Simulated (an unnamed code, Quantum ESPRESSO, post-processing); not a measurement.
# Thickness dependence of 1T-CaI2, part 5 of 7

Aim: screening, gap and ionisation potential of 1T-CaI2 against the number of layers.

Quantum ESPRESSO 7.5; plane-wave DFT, vdW-DF-cx, GBRV ultrasoft pseudopotentials made under PBE; geometry by the unnamed code with PAW datasets.

So far. Step 7 (Band structure, 1 layer: no field): Along this path the valence top lies at Γ and the conduction bottom at M. Step 13 (Electrostatic potential, 2 layers): The slope in the vacuum is 0.100 eV/Å for an applied 0.10 V/Å, as it should be.

## 14. Band structure, 2 layers: no field

n2.f0.bands.in

```
&control
  prefix = 'n2.f0.bands'
  outdir = './out'
  pseudo_dir = './pseudo'
  calculation = 'bands'
  tefield = .true.
  dipfield = .true.
/
&system
  ibrav = 0
  nat = 6
  ntyp = 2
  ecutwfc = 40
  ecutrho = 200
  input_dft = 'vdw-df-cx'
  occupations = 'smearing'
  smearing = 'fd'
  degauss = 0.004
  edir = 3
  emaxpos = 0.97
  eopreg = 0.04
  eamp = 0.0
  nbnd = 28
/
&electrons
  conv_thr = 1e-07
  mixing_beta = 0.4
  electron_maxstep = 120
  mixing_mode = 'local-TF'
/
ATOMIC_SPECIES
  I   126.9045  i_pbe_v1.uspp.F.UPF
  Ca  40.0780  ca_pbe_v1.uspp.F.UPF
CELL_PARAMETERS angstrom
  4.43915592454610 -0.00000000000000 -0.00000000000000
  -2.21957796227305 3.84442180201712 -0.00000000000000
  -0.00000000000000 -0.00000000000000 26.74718936180000
ATOMIC_POSITIONS crystal
  I   0.666666666667 0.333333333333 0.303486505328
  Ca  -0.000000000000 -0.000000000000 0.370373411928
  I   0.333333333333 0.666666666667 0.437006436059
  I   0.666666666667 0.333333333333 0.562993552239
  Ca  -0.000000000000 0.000000000000 0.629626617205
  I   0.333333333333 0.666666666667 0.696513477240
K_POINTS crystal_b
4
  0.0000000000 0.0000000000 0.0000000000 12
  0.5000000000 0.0000000000 0.0000000000 12
  0.3333333333 0.3333333333 0.0000000000 12
  0.0000000000 0.0000000000 0.0000000000 1
```

Started as:

```sh
$ cp -r out/n2.f0.save out/n2.f0.bands.save
$ cp out/n2.f0.xml out/n2.f0.bands.xml
$ OMP_NUM_THREADS=1 mpirun -n 4 pw.x -nk 4 -in n2.f0.bands.in > n2.f0.bands.out
```

The log of the run:

```text
[banner, memory and clock lines left out]
Program PWSCF v.7.5 starts

          URL

     Presently no symmetry can be used with electric field

     IMPORTANT: XC functional enforced from input :
     Exchange-correlation= VDW-DF-CX
                           (   1   4  27   0   1   0   0)
     Any further DFT definition will be discarded
     Please, verify this is what you really want

     Atomic positions and unit cell read from directory:
     ./out/n2.f0.bands.save/

     G-vector sticks info

     bravais-lattice index     =            0
     lattice parameter (alat)  =       8.3888  a.u.
     unit-cell volume          =    3080.3934 (a.u.)^3
     number of atoms/cell      =            6
     number of atomic types    =            2
     number of electrons       =        48.00
     number of Kohn-Sham states=           28
     kinetic-energy cutoff     =      40.0000  Ry
     charge density cutoff     =     200.0000  Ry
     Exchange-correlation= VDW-DF-CX
                           (   1   4  27   0   1   0   0)

     celldm(1)=   8.388789  celldm(2)=   0.000000  celldm(3)=   0.000000
     celldm(4)=   0.000000  celldm(5)=   0.000000  celldm(6)=   0.000000

     crystal axes: (cart. coord. in units of alat)
               a(1) = (   1.000000  -0.000000  -0.000000 )
               a(2) = (  -0.500000   0.866025  -0.000000 )
               a(3) = (  -0.000000  -0.000000   6.025287 )

     reciprocal axes: (cart. coord. in units 2 pi/alat)
               b(1) = (  1.000000  0.577350  0.000000 )
               b(2) = (  0.000000  1.154701  0.000000 )
               b(3) = (  0.000000  0.000000  0.165967 )

     PseudoPot. # 1 for I  read from file:
     ./pseudo/i_pbe_v1.uspp.F.UPF
     Pseudo is Ultrasoft + core correction, Zval =  7.0
     Generated by new atomic code, or converted to UPF format
     Using radial grid of  893 points,  6 beta functions with:
                l(1) =   0
                l(2) =   0
                l(3) =   1
                l(4) =   1
                l(5) =   2
                l(6) =   2
     Q(r) pseudized with  8 coefficients,  rinner =    1.500   1.500   1.500
                                                       1.500   1.500

     PseudoPot. # 2 for Ca read from file:
     ./pseudo/ca_pbe_v1.uspp.F.UPF
     Pseudo is Ultrasoft + core correction, Zval = 10.0
     Generated by new atomic code, or converted to UPF format
     Using radial grid of  845 points,  6 beta functions with:
                l(1) =   0
                l(2) =   0
                l(3) =   1
                l(4) =   1
                l(5) =   2
                l(6) =   2
     Q(r) pseudized with  8 coefficients,  rinner =    1.500   1.500   1.500
                                                       1.500   1.500

     atomic species   valence    mass     pseudopotential
     I                 7.00   126.90450     I ( 1.00)
     Ca               10.00    40.07800     Ca( 1.00)

     No symmetry found

   Cartesian axes

     site n.     atom                  positions (alat units)
         1        I      tau(   1) = (   0.5000000   0.2886751   1.8285934  )
         2        Ca     tau(   2) = (   0.0000000   0.0000000   2.2316062  )
         3        I      tau(   3) = (  -0.0000000   0.5773503   2.6330893  )
         4        I      tau(   4) = (   0.5000000   0.2886751   3.3921978  )
         5        Ca     tau(   5) = (  -0.0000000   0.0000000   3.7936812  )
         6        I      tau(   6) = (  -0.0000000   0.5773503   4.1966937  )

     number of k points=    37  Fermi-Dirac smearing, width (Ry)=  0.0040
                       cart. coord. in units 2pi/alat
        k(    1) = (   0.0000000   0.0000000   0.0000000), wk =   0.0540541
        k(    2) = (   0.0416667   0.0240563   0.0000000), wk =   0.0540541
        k(    3) = (   0.0833333   0.0481125   0.0000000), wk =   0.0540541
        k(    4) = (   0.1250000   0.0721688   0.0000000), wk =   0.0540541
        k(    5) = (   0.1666667   0.0962250   0.0000000), wk =   0.0540541
        k(    6) = (   0.2083333   0.1202813   0.0000000), wk =   0.0540541
        k(    7) = (   0.2500000   0.1443376   0.0000000), wk =   0.0540541
        k(    8) = (   0.2916667   0.1683938   0.0000000), wk =   0.0540541
        k(    9) = (   0.3333333   0.1924501   0.0000000), wk =   0.0540541
        k(   10) = (   0.3750000   0.2165064   0.0000000), wk =   0.0540541
        k(   11) = (   0.4166667   0.2405626   0.0000000), wk =   0.0540541
        k(   12) = (   0.4583333   0.2646189   0.0000000), wk =   0.0540541
        k(   13) = (   0.5000000   0.2886751   0.0000000), wk =   0.0540541
        k(   14) = (   0.4861111   0.3127314   0.0000000), wk =   0.0540541
        k(   15) = (   0.4722222   0.3367877   0.0000000), wk =   0.0540541
        k(   16) = (   0.4583333   0.3608439   0.0000000), wk =   0.0540541
        k(   17) = (   0.4444444   0.3849002   0.0000000), wk =   0.0540541
        k(   18) = (   0.4305556   0.4089564   0.0000000), wk =   0.0540541
        k(   19) = (   0.4166667   0.4330127   0.0000000), wk =   0.0540541
        k(   20) = (   0.4027778   0.4570690   0.0000000), wk =   0.0540541
        k(   21) = (   0.3888889   0.4811252   0.0000000), wk =   0.0540541
        k(   22) = (   0.3750000   0.5051815   0.0000000), wk =   0.0540541
        k(   23) = (   0.3611111   0.5292377   0.0000000), wk =   0.0540541
        k(   24) = (   0.3472222   0.5532940   0.0000000), wk =   0.0540541
        k(   25) = (   0.3333333   0.5773503   0.0000000), wk =   0.0540541
        k(   26) = (   0.3055556   0.5292377   0.0000000), wk =   0.0540541
        k(   27) = (   0.2777778   0.4811252   0.0000000), wk =   0.0540541
        k(   28) = (   0.2500000   0.4330127   0.0000000), wk =   0.0540541
        k(   29) = (   0.2222222   0.3849002   0.0000000), wk =   0.0540541
        k(   30) = (   0.1944444   0.3367877   0.0000000), wk =   0.0540541
        k(   31) = (   0.1666667   0.2886751   0.0000000), wk =   0.0540541
        k(   32) = (   0.1388889   0.2405626   0.0000000), wk =   0.0540541
        k(   33) = (   0.1111111   0.1924501   0.0000000), wk =   0.0540541
        k(   34) = (   0.0833333   0.1443376   0.0000000), wk =   0.0540541
        k(   35) = (   0.0555556   0.0962250   0.0000000), wk =   0.0540541
        k(   36) = (   0.0277778   0.0481125   0.0000000), wk =   0.0540541
        k(   37) = (   0.0000000   0.0000000   0.0000000), wk =   0.0540541

     Dense  grid:   147017 G-vectors     FFT dimensions: (  40,  40, 240)

     Smooth grid:   105191 G-vectors     FFT dimensions: (  36,  36, 216)

     Check: negative core charge=   -0.000003

     The potential is recalculated from file :
[...]
-12.7420 -12.6801 -12.6580 -12.6525  -4.1840  -4.1576  -3.7944  -3.5620
    -2.9041  -2.7067  -2.6829  -2.5585  -2.5035  -2.5024  -2.4183  -2.4065
     1.9642   2.0387   3.6898   3.7093

          k = 0.4722 0.3368 0.0000 ( 13106 PWs)   bands (ev):

   -41.3745 -41.3745 -22.4275 -22.4275 -22.3975 -22.3975 -22.3926 -22.3926
   -12.7398 -12.6788 -12.6569 -12.6519  -4.1708  -4.1462  -3.7874  -3.5565
    -2.9061  -2.7402  -2.6812  -2.5868  -2.5316  -2.5126  -2.4320  -2.4072
     2.0118   2.0796   3.6661   3.6998

          k = 0.4583 0.3608 0.0000 ( 13104 PWs)   bands (ev):

   -41.3745 -41.3745 -22.4269 -22.4269 -22.3974 -22.3974 -22.3937 -22.3937
   -12.7363 -12.6768 -12.6550 -12.6510  -4.1491  -4.1272  -3.7760  -3.5476
    -2.9115  -2.7919  -2.6824  -2.6345  -2.5734  -2.5314  -2.4461  -2.4091
     2.0872   2.1445   3.6388   3.6767

          k = 0.4444 0.3849 0.0000 ( 13116 PWs)   bands (ev):

   -41.3744 -41.3744 -22.4260 -22.4260 -22.3973 -22.3973 -22.3952 -22.3951
   -12.7315 -12.6744 -12.6525 -12.6495  -4.1189  -4.1011  -3.7606  -3.5356
    -2.9251  -2.8600  -2.6942  -2.6921  -2.6183  -2.5619  -2.4544  -2.4125
     2.1855   2.2295   3.6127   3.6448

          k = 0.4306 0.4090 0.0000 ( 13146 PWs)   bands (ev):

   -41.3744 -41.3744 -22.4250 -22.4249 -22.3971 -22.3971 -22.3969 -22.3969
   -12.7257 -12.6719 -12.6495 -12.6476  -4.0806  -4.0681  -3.7417  -3.5212
    -2.9582  -2.9416  -2.7496  -2.7278  -2.6447  -2.6022  -2.4569  -2.4177
     2.3012   2.3303   3.5861   3.6126

          k = 0.4167 0.4330 0.0000 ( 13140 PWs)   bands (ev):

   -41.3744 -41.3744 -22.4237 -22.4237 -22.3990 -22.3990 -22.3970 -22.3970
   -12.7191 -12.6697 -12.6461 -12.6451  -4.0346  -4.0288  -3.7204  -3.5052
    -3.0319  -3.0225  -2.7866  -2.7832  -2.6520  -2.6478  -2.4563  -2.4243
     2.4285   2.4428   3.5534   3.5826

          k = 0.4028 0.4571 0.0000 ( 13128 PWs)   bands (ev):

   -41.3743 -41.3743 -22.4222 -22.4222 -22.4013 -22.4013 -22.3968 -22.3968
   -12.7120 -12.6683 -12.6425 -12.6421  -3.9841  -3.9813  -3.6981  -3.4889
    -3.1260  -3.1127  -2.8512  -2.7953  -2.6942  -2.6545  -2.4542  -2.4320
     2.5621   2.5641   3.5088   3.5532

          k = 0.3889 0.4811 0.0000 ( 13140 PWs)   bands (ev):

   -41.3743 -41.3743 -22.4206 -22.4206 -22.4037 -22.4037 -22.3967 -22.3966
   -12.7046 -12.6677 -12.6390 -12.6389  -3.9351  -3.9214  -3.6773  -3.4742
    -3.2177  -3.2141  -2.9140  -2.7971  -2.7358  -2.6575  -2.4519  -2.4400
     2.6918   2.6975   3.4522   3.5039

          k = 0.3750 0.5052 0.0000 ( 13140 PWs)   bands (ev):

   -41.3743 -41.3743 -22.4189 -22.4188 -22.4061 -22.4061 -22.3965 -22.3965
   -12.6972 -12.6683 -12.6357 -12.6357  -3.8837  -3.8557  -3.6616  -3.4651
    -3.3144  -3.3005  -2.9702  -2.8046  -2.7585  -2.6632  -2.4501  -2.4472
     2.8242   2.8301   3.3911   3.4434

          k = 0.3611 0.5292 0.0000 ( 13132 PWs)   bands (ev):

   -41.3743 -41.3743 -22.4170 -22.4170 -22.4086 -22.4085 -22.3964 -22.3964
   -12.6900 -12.6700 -12.6331 -12.6331  -3.8332  -3.7855  -3.6557  -3.4780
    -3.3929  -3.3663  -3.0150  -2.8262  -2.7527  -2.6731  -2.4526  -2.4495
     2.9533   2.9601   3.3353   3.3776

          k = 0.3472 0.5533 0.0000 ( 13134 PWs)   bands (ev):

   -41.3743 -41.3742 -22.4150 -22.4150 -22.4109 -22.4109 -22.3963 -22.3963
   -12.6834 -12.6730 -12.6313 -12.6313  -3.7912  -3.7138  -3.6609  -3.5405
    -3.4170  -3.4073  -3.0440  -2.8439  -2.7348  -2.6889  -2.4549  -2.4506
     3.0510   3.0981   3.3014   3.3031

          k = 0.3333 0.5774 0.0000 ( 13146 PWs)   bands (ev):

   -41.3742 -41.3742 -22.4131 -22.4131 -22.4129 -22.4129 -22.3963 -22.3963
   -12.6775 -12.6775 -12.6306 -12.6306  -3.7737  -3.6652  -3.6652  -3.5930
    -3.4203  -3.4203  -3.0540  -2.8503  -2.7112  -2.7112  -2.4534  -2.4534
     3.0873   3.2262   3.2422   3.2422

          k = 0.3056 0.5292 0.0000 ( 13148 PWs)   bands (ev):

   -41.3743 -41.3743 -22.4165 -22.4165 -22.4089 -22.4089 -22.3964 -22.3964
   -12.6921 -12.6695 -12.6334 -12.6333  -3.8123  -3.7713  -3.6572  -3.4982
    -3.3912  -3.3687  -3.0182  -2.8261  -2.7750  -2.6554  -2.4616  -2.4377
     3.0284   3.1045   3.1064   3.2023

          k = 0.2778 0.4811 0.0000 ( 13120 PWs)   bands (ev):

   -41.3744 -41.3743 -22.4185 -22.4185 -22.4050 -22.4050 -22.3968 -22.3968
   -12.7156 -12.6711 -12.6417 -12.6393  -3.8543  -3.8428  -3.6744  -3.4804
    -3.2487  -3.2478  -2.9407  -2.8480  -2.7628  -2.6132  -2.4518  -2.4068
     2.9492   2.9739   3.0111   3.0735

          k = 0.2500 0.4330 0.0000 ( 13132 PWs)   bands (ev):

   -41.3745 -41.3745 -22.4187 -22.4187 -22.4016 -22.4016 -22.3971 -22.3971
   -12.7495 -12.6894 -12.6547 -12.6428  -3.8813  -3.8224  -3.6930  -3.4697
    -3.1129  -3.0802  -2.9720  -2.7885  -2.6780  -2.6185  -2.3870  -2.3645
     2.8567   2.8821   2.9406   2.9591

          k = 0.2222 0.3849 0.0000 ( 13138 PWs)   bands (ev):

   -41.3747 -41.3747 -22.4170 -22.4170 -22.4005 -22.4005 -22.3959 -22.3958
   -12.7939 -12.7228 -12.6713 -12.6456  -3.8551  -3.7478  -3.6996  -3.4313
    -3.0824  -2.9473  -2.9227  -2.6731  -2.6574  -2.5558  -2.3154  -2.2870
     2.7632   2.8294   2.8485   2.9079

          k = 0.1944 0.3368 0.0000 ( 13179 PWs)   bands (ev):

   -41.3750 -41.3749 -22.4136 -22.4135 -22.4016 -22.4015 -22.3931 -22.3931
   -12.8468 -12.7663 -12.6901 -12.6501  -3.7895  -3.7168  -3.6203  -3.3565
    -3.1161  -2.8267  -2.7950  -2.7010  -2.5172  -2.4353  -2.2654  -2.1773
     2.6979   2.7711   2.7990   2.8822

          k = 0.1667 0.2887 0.0000 ( 13177 PWs)   bands (ev):

   -41.3752 -41.3752 -22.4087 -22.4087 -22.4033 -22.4033 -22.3904 -22.3904
   -12.9048 -12.8162 -12.7102 -12.6567  -3.7599  -3.7106  -3.4737  -3.2432
    -3.0559  -2.7486  -2.7217  -2.6453  -2.3772  -2.3046  -2.2208  -2.0707
     2.6648   2.7212   2.7933   2.8675

          k = 0.1389 0.2406 0.0000 ( 13199 PWs)   bands (ev):

   -41.3756 -41.3755 -22.4053 -22.4052 -22.4030 -22.4030 -22.3881 -22.3881
   -12.9637 -12.8681 -12.7302 -12.6647  -3.8386  -3.6508  -3.3201  -3.0979
    -2.8817  -2.6949  -2.6400  -2.5633  -2.2495  -2.1828  -2.1722  -1.9761
     2.6625   2.6998   2.8078   2.8592

          k = 0.1111 0.1925 0.0000 ( 13215 PWs)   bands (ev):

   -41.3759 -41.3758 -22.4072 -22.4072 -22.3970 -22.3970 -22.3862 -22.3862
   -13.0192 -12.9178 -12.7490 -12.6732  -3.9301  -3.6289  -3.1597  -2.9392
    -2.6368  -2.5786  -2.5757  -2.4914  -2.1936  -2.1038  -2.0473  -1.9011
     2.6841   2.7044   2.8310   2.8525

          k = 0.0833 0.1443 0.0000 ( 13209 PWs)   bands (ev):

   -41.3761 -41.3761 -22.4090 -22.4089 -22.3914 -22.3914 -22.3847 -22.3847
   -13.0671 -12.9613 -12.7651 -12.6812  -4.0149  -3.6377  -2.9906  -2.7849
    -2.5471  -2.4887  -2.3743  -2.3468  -2.1849  -2.0049  -1.9401  -1.8513
     2.7200   2.7300   2.8433   2.8489

          k = 0.0556 0.0962 0.0000 ( 13251 PWs)   bands (ev):

   -41.3763 -41.3763 -22.4103 -22.4103 -22.3868 -22.3868 -22.3837 -22.3837
   -13.1040 -12.9951 -12.7775 -12.6877  -4.0816  -3.6585  -2.8194  -2.6478
    -2.5242  -2.4607  -2.3018  -2.1472  -2.0478  -1.9277  -1.8597  -1.8295
     2.7637   2.7696   2.8315   2.8465

          k = 0.0278 0.0481 0.0000 ( 13249 PWs)   bands (ev):

   -41.3765 -41.3765 -22.4112 -22.4112 -22.3839 -22.3839 -22.3831 -22.3831
   -13.1272 -13.0165 -12.7854 -12.6919  -4.1237  -3.6764  -2.6586  -2.5476
    -2.5128  -2.4492  -2.3718  -1.9812  -1.8908  -1.8592  -1.8371  -1.8109
     2.7901   2.7913   2.8083   2.8364

          k = 0.0000 0.0000 0.0000 ( 13259 PWs)   bands (ev):

   -41.3765 -41.3765 -22.4115 -22.4115 -22.3829 -22.3829 -22.3829 -22.3829
   -13.1351 -13.0238 -12.7880 -12.6934  -4.1381  -3.6832  -2.5549  -2.5092
    -2.5092  -2.4467  -2.4467  -1.8911  -1.8692  -1.8692  -1.7958  -1.7958
     2.7282   2.7692   2.8267   2.8267

     XML data file, pseudopotentials, collected wavefunctions

Note: The following floating-point exceptions are signalling: IEEE_UNDERFLOW_FLAG
Note: The following floating-point exceptions are signalling: IEEE_UNDERFLOW_FLAG
Note: The following floating-point exceptions are signalling: IEEE_UNDERFLOW_FLAG
Note: The following floating-point exceptions are signalling: IEEE_UNDERFLOW_FLAG
[key lines of the parts left out:]
Dipole field          0.0000 Ry au,
```

Numbers from this step:

| Property | Result |
| --- | --- |
| dipole along the normal | 0 e·Å |
| valence top, on the run's zero | -1.796 eV |
| conduction bottom, on the run's zero | 1.948 eV |
| gap by band count | 3.744 eV |

Band numbers count within the set of bands kept for display. The electronic bands at the labelled points (eV, zero at the highest filled level of the SCF mesh; v1 is the highest filled band, c1 the lowest empty one):

```csv
point,v4,v3,v2,v1,c1,c2,c3,c4
Γ,-0.07,-0.07,0.00,0.00,4.52,4.56,4.62,4.62
halfway,-0.45,-0.42,-0.31,-0.21,4.10,4.17,5.04,5.08
M,-0.70,-0.70,-0.62,-0.61,3.74,3.82,5.50,5.51
halfway,-0.86,-0.85,-0.66,-0.63,4.22,4.24,5.35,5.38
K,-0.92,-0.92,-0.66,-0.66,4.88,5.02,5.04,5.04
halfway,-0.58,-0.51,-0.43,-0.27,4.46,4.52,4.59,4.66
Γ,-0.07,-0.07,0.00,0.00,4.52,4.56,4.62,4.62
```

Along this path the valence top lies at Γ and the conduction bottom at M.

## 15. Polarisability from the dipole between 0 and 0.1 V/A, 2 layers

This step gave:

* polarisability a cell: 13.89 Å³
* sheet polarisability 4πα/A: 10.23 Å

The change of the potential energy, second field less first by z:

```csv
z (Å),"change of the potential energy, second field less first (eV)"
0,-0.412
1,-0.725
2,-0.625
3,-0.525
4,-0.425
5,-0.326
6,-0.230
7,-0.157
8,-0.130
9,-0.119
10,-0.0919
11,-0.0681
12,-0.0562
13,-0.0221
14,0.0346
15,0.0593
16,0.0713
17,0.0995
18,0.122
19,0.134
20,0.172
21,0.255
22,0.352
23,0.452
24,0.552
25,0.652
26,0.667
```

(Continued in part 6 of 7.)

[Logs are printed without paths, hosts, clocks, repeated set-up lines and the standing remarks that a program may print on its own settings, such as how far it seeks lower states.]

[Hosts, paths, dates, database ids (printed as entryN), source tags and the programs' standing remarks are cut or masked in the printed files.]

[Maps of the electrostatic potential energy from the unnamed code leave out the sawtooth potential of an applied field or a dipole correction, so their vacuum need not be flat; planar profiles and work functions include it.]
